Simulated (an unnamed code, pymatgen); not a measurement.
**What does CsZn4As2P look like in a diffractometer?**

Space group P4/mmm (no. 123), a = 4.1922 Å, c = 10.6019 Å.

```
site  atom    x    y       z
  1b    Cs    0    0     1/2
  2h    As  1/2  1/2  0.7235
  4i    Zn  1/2    0  0.8541
  1a     P    0    0       0
```

The structure is made up (other elements in a known structure type) and was relaxed with DFT (PBE) in that symmetry; it need not be stable.

Q: Which lines appear with X-rays of λ = 0.5 Å between 1° and 17°, and how strong are they (lines of intensity 0.1 or more; isotropic B of 1.05 Å² (Cs), 1.16 Å² (As), 1.6 Å² (Zn) and 1.59 Å² (P))?

| 2θ (°) | d (Å) | I | hkl |
| --- | --- | --- | --- |
| 2.702 | 10.6019 | 10.3 | 001 |
| 5.406 | 5.3010 | 2.8 | 002 |
| 7.354 | 3.8985 | 8.3 | 101 |
| 8.113 | 3.5340 | 25.9 | 003 |
| 8.721 | 3.2882 | 100.0 | 102 |
| 9.676 | 2.9643 | 0.4 | 110 |
| 10.048 | 2.8548 | 64.2 | 111 |
| 10.618 | 2.7020 | 18.9 | 103 |
| 10.825 | 2.6505 | 0.2 | 004 |
| 11.090 | 2.5873 | 4.2 | 112 |
| 12.640 | 2.2711 | 20.9 | 113 |
| 12.814 | 2.2403 | 0.5 | 104 |
| 13.542 | 2.1204 | 4.9 | 005 |
| 13.700 | 2.0961 | 53.2 | 200 |
| 13.966 | 2.0563 | 0.5 | 201 |
| 14.538 | 1.9758 | 68.5 | 114 |
| 14.738 | 1.9492 | 0.9 | 202 |
| 15.565 | 1.8461 | 2.4 | 211 |
| 15.942 | 1.8028 | 15.0 | 203 |
| 16.263 | 1.7675 | 33.2 | 212 |
| 16.267 | 1.7670 | 3.2 | 006 |
| 16.670 | 1.7246 | 5.5 | 115 |

The strongest lines are 102 at 8.72°, 114 at 14.54° and 111 at 10.05°. Calculated with pymatgen: kinematic powder X-ray diffraction, neutral independent atoms without anomalous dispersion, Lorentz-polarisation factor of an unpolarised beam without monochromator.

Intensity goes as |F|² × multiplicity × Lorentz-polarisation factor, with F = Σ f exp(−B s²) × Σ exp 2πi(hx + ky + lz) over the elements, s = sin θ/λ (f in electrons):

| hkl | s (Å⁻¹) | Cs: f·T × phase sum | As: f·T × phase sum | Zn: f·T × phase sum | P: f·T × phase sum | abs F | m | LP | I |
| --- | --- | --- | --- | --- | --- | --- | --- | --- | --- |
| 102 | 0.152 | 46.04 × (1.00) | 27.47 × (1.89) | 25.11 × (0.00) | 11.15 × (1.00) | 109.1 | 8 | 343.0 | 100.0 |
| 112 | 0.193 | 42.56 × (1.00) | 25.39 × (-1.89) | 23.12 × (1.04) | 9.89 × (1.00) | 28.5 | 8 | 211.2 | 4.2 |
| 101 | 0.128 | 47.97 × (-1.00) | 28.70 × (0.33) | 26.22 × (0.00) | 11.96 × (1.00) | 26.5 | 8 | 483.3 | 8.3 |

For 102, |F| is 51 % of what all atoms in phase would give; for 101 it is 12 %.

Wall times of the underlying runs (CsZn4As2P), all on 4 threads of AMD EPYC 7R32 (Zen 2), shared host:

| program | run | level | atoms | k-mesh | cutoff | wall time |
| --- | --- | --- | --- | --- | --- | --- |
| pymatgen | X-ray powder pattern | – | – | – | – | 2.3 s |
| unnamed code | cell relaxation | PBE | 8 | 6×6×3 | 420 eV | 19 s |

[Logs are printed without paths, hosts, clocks, repeated set-up lines and the standing remarks that a program may print on its own settings, such as how far it seeks lower states.]

[A formula made up here can match a known compound.]
